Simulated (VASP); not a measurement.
# Second-order lowering of the [001] conduction valley in (110)-strained zinc-blende GaAs

## Problem

The lowest conduction minimum of unstrained GaAs lies at Γ. The valleys on the cube axes near X matter when a strong field heats the electrons enough to reach them, and strain then decides which of these valleys is lowest. A layer grown on a (110) plane carries a shear strain ε_xy that does not split the valleys to first order. The problem is to find what it does to second order, and what splitting remains when the layer is stretched by 2.0 % in its plane.

Let ε∥ be the strain in the plane, ε⊥ the strain along its normal, and δ = ε⊥ − ε∥. The splitting is S = E(z) − E(x), where E(z) is the energy of the valley along [001] and E(x) that of the equal valleys along [100] and [010]. The case to be predicted has these strains:

| quantity | symbol | value | unit | origin |
| --- | --- | --- | --- | --- |
| strain along the normal [110] of the case to be predicted | ε_⊥^* | −1.015 | % | computed [1] |
| imposed in-plane strain of the case to be predicted | ε_∥^* | 2 | % | imposed in the run |

[1] Computed: VASP 6.6.1, plane waves and PAW, LDA, atoms relaxed at each strain.

Layers strained in the (001) plane have no shear in cube axes and serve to fix the first-order term:

Rows under biaxial strain in the (001) plane: strain along and across [001], δ their difference, valley energies above the valence top, S = E(z) − E(x) (computed: VASP 6.6.1, plane waves and PAW, r2SCAN with spin-orbit coupling, on cells and atoms relaxed with LDA; strains from the relaxation):

| ε along (%) | ε across (%) | δ (%) | E(z) (eV) | E(x) (eV) | S (eV) |
| --- | --- | --- | --- | --- | --- |
| 0.905 | −1.000 | 1.905 | 1.6085 | 1.4431 | 0.1654 |
| −0.924 | 1.000 | −1.924 | 1.4149 | 1.5844 | −0.1695 |

Layers strained by 1 % in the (110) plane, with both signs, serve to fix the second-order term:

Rows under biaxial strain in the (110) plane: strain along and across [110], δ their difference, valley energies above the valence top, S = E(z) − E(x) (computed: VASP 6.6.1, plane waves and PAW, r2SCAN with spin-orbit coupling, on cells and atoms relaxed with LDA; strains from the relaxation):

| ε along (%) | ε across (%) | δ (%) | E(z) (eV) | E(x) (eV) | S (eV) |
| --- | --- | --- | --- | --- | --- |
| 0.584 | −1.000 | 1.584 | 1.4113 | 1.5137 | −0.1024 |
| −0.536 | 1.000 | −1.536 | 1.5433 | 1.5084 | 0.0349 |

Layers strained in the (111) plane offer a separate test:

Biaxial (111) rows, where all cube-axis valleys stay equal: f is the valley above the mean of the three valence levels, E + (v₂ + v₃)/3 (computed: VASP 6.6.1, plane waves and PAW, r2SCAN with spin-orbit coupling, on cells and atoms relaxed with LDA):

| ε∥ (%) | δ (%) | E (eV) | v₂ (eV) | v₃ (eV) | f (eV) |
| --- | --- | --- | --- | --- | --- |
| −1.0 | 1.472 | 1.4726 | 0.0779 | 0.3968 | 1.6308 |
| 0.0 | 0.000 | 1.5561 | 0.0000 | 0.3367 | 1.6683 |
| 1.0 | −1.466 | 1.5227 | 0.0831 | 0.3868 | 1.6793 |

Here v₂ and v₃ are the depths of the second and third valence levels below the valence top.

All band energies are computed with r2SCAN and spin-orbit coupling, on cells relaxed with LDA. Each valley energy is the minimum of a parabola through the three lowest of six points on the outer part of the line from Γ to X, or the value at X if the minimum lies there.

1. Express the (110) strain in cube axes and derive S to second order in ε_xy.
2. Find the shear deformation potential Ξ_u from the (001) layers.
3. Find the second-order coefficient K from the (110) layers.
4. Predict S at 2.0 % in-plane tension.
5. Test K on the (111) layers.

## Strain and symmetry

A (110) layer is strained by ε∥ in every direction, with an extra strain δ along the normal. In cube axes this gives

ε_zz = ε∥

ε_xx = ε_yy = (ε⊥ + ε∥)/2

ε_xy = δ/2

To first order, a cube-axis valley shifts by Ξ_u times the strain along its own axis, plus a volume term common to all three valleys. The splitting is therefore

S⁽¹⁾ = Ξ_u(ε_zz − ε_xx) = −Ξ_u δ/2

The shear is absent for a reason of symmetry. A fourfold rotation-reflection about z reverses both ε_xy and k_z, and time reversal restores k_z without changing the energy. The energy of the z valley is thus even in ε_xy.

The leading effect is second order. Near X on the z axis, ε_xy couples the two lowest conduction bands through a matrix element M proportional to ε_xy. If D is the separation of these bands, perturbation theory lowers the z valley by

|M|²/D = Kε_xy²

In zinc blende the difference between the two atoms already splits the bands at X, and this splitting is part of D. The valleys on x and y have no such coupling through ε_xy, and the effect of more distant bands is neglected. Hence

S = −Ξ_u δ/2 − Kε_xy²

The second term is negative for either sign of strain. It adds to the first-order splitting under in-plane compression and opposes it under tension.

## The first-order term from (001) layers

In a (001) layer the normal is z itself, so S = Ξ_u δ. The slope between the two rows gives

Ξ_u = [0.1654 − (−0.1695)] eV / [0.01905 − (−0.01924)] = 8.746 eV

## The second-order term from (110) layers

For the layer compressed in its plane:

S⁽¹⁾₋ = −8.746 eV × 0.01584/2 = −0.06927 eV

K₋ = [−0.06927 − (−0.1024)] eV / (0.01584/2)² = 528 eV

For the stretched layer:

S⁽¹⁾₊ = −8.746 eV × (−0.01536)/2 = 0.06717 eV

K₊ = (0.06717 − 0.0349) eV / (−0.01536/2)² = 547 eV

The mean is

K = (528 + 547) eV / 2 = 538 eV

The near equality of K₋ and K₊ shows that the remainder is mainly even in the strain. The shear is its likely source: the two splittings add up to about −0.07 eV in the (110) layers, but only to about −0.004 eV in the (001) layers, where ε_xy is zero.

## The layer stretched by 2.0 %

δ* = −1.015 % − 2.000 % = −3.015 %

S⁽¹⁾* = −8.746 eV × (−0.03015)/2 = 0.1318 eV

Kε_xy² = 538 eV × (−0.03015/2)² = 0.1223 eV

S* = 0.1318 eV − 0.1223 eV = 0.0095 eV

The shear almost cancels the first-order splitting and leaves the z valley slightly above the other two. Because the second-order term grows faster, this law predicts that a little more tension would reverse the order.

## A test on (111) layers

In a (111) layer all three shear components equal δ/3, so the three valleys fall together. The mean drop expected at ±1 % is

−538 eV × [(0.01472/3)² + (−0.01466/3)²]/2 = −0.013 eV

The corresponding quantity in the full calculation is the even part of f:

(1.6793 + 1.6308) eV / 2 − 1.6683 eV = −0.013 eV

| quantity | this estimate | held against | unit | estimate less reference |
| --- | --- | --- | --- | --- |
| splitting E(z) − E(x), with the second-order term | 0.0095 | 0.0068 (a) | eV | +0.00270 |
| the same, first order alone | 0.1318 | 0.0068 (a) | eV | +0.125 |
| even part of f at ±1 %, (f₊ + f₋)/2 − f₀ | −0.013 | −0.013 (b) | eV | 0 |

(a) Full calculation of the withheld row: VASP 6.6.1, plane waves and PAW, r2SCAN with spin-orbit coupling, on cells and atoms relaxed with LDA.

(b) Full calculation: VASP 6.6.1, plane waves and PAW, r2SCAN with spin-orbit coupling, on cells and atoms relaxed with LDA.

This is agreement, but a looser test than the (110) case. The even part of f also contains the curvature of the volume shift and second-order shifts of the valence mean.

## What the agreement says about GaAs

At 2.0 % tension the estimate is 0.0027 eV above the full calculation, which was not used in the fit. Half the spread between K₋ and K₊ is worth about 2 meV here. An error of 1 meV in one fitted (110) splitting would add roughly another 2 meV, because the shear is nearly doubled and its effect nearly quadrupled. The miss is within the doubt of the fit. The first-order law alone misses by 0.125 eV.

The quadratic law thus holds in the computed crystal up to a shear of about 1.5 %. This was not assured, since perturbation theory requires (|M|/D)², which equals the drop divided by D, to be small. At a fixed wave vector, the next term of the two-band problem weakens the drop. The coupling also moves the valley towards X, and this freedom to move can only lower its energy further. These corrections have opposite signs. In the simplest two-band model, where both bands share one parabolic term and are coupled in proportion to the distance from X, they cancel exactly until the valley reaches X. The data used here do not separate them.

The test concerns the strain law, since fit and reference share the same functional, LDA cells and LDA-made PAW data sets. For a real layer, the large drop is a firmer result than the small splitting. An error of 10 % in D would change the drop by about 0.01 eV, enough to remove the predicted splitting or reverse its sign.

Nor does near equality in energy make the valleys alike. The same coupling flattens the z valley along its axis and makes its transverse mass differ between [110] and [1−10].

Wall times in the study that this comes from, which may hold more runs than are used here (VASP, GaAs, 2 atoms, cutoff 450 eV), on shared hosts:

| run | level | k-mesh | hardware | runs | wall time |
| --- | --- | --- | --- | --- | --- |
| cell relaxation | LDA | 9×9×9 | 8 MPI ranks of Intel Xeon 6975P-C (Granite Rapids) | 4 | 2.4 to 4.2 s each |
| relaxation of atoms | LDA | 9×9×9 | 2 MPI ranks of Intel Xeon 6975P-C (Granite Rapids) | 33 | 4.6 to 35 s each |
| SCF and bands | r2SCAN, spin-orbit | 7×7×7 | 2 MPI ranks of Intel Xeon 6975P-C (Granite Rapids) | 18 | 2.5 to 9.8 min each |
| cell relaxation | LDA | 9×9×9 | 8 MPI ranks of AMD EPYC 7R43 (Zen 3) | 2 | 5.2 to 9.2 s each |
| relaxation of atoms | LDA | 9×9×9 | 2 MPI ranks of AMD EPYC 7R43 (Zen 3) | 21 | 15 to 41 s each |
| SCF and bands | r2SCAN, spin-orbit | 7×7×7 | 2 MPI ranks of AMD EPYC 7R43 (Zen 3) | 9 | 7 to 14 min each |
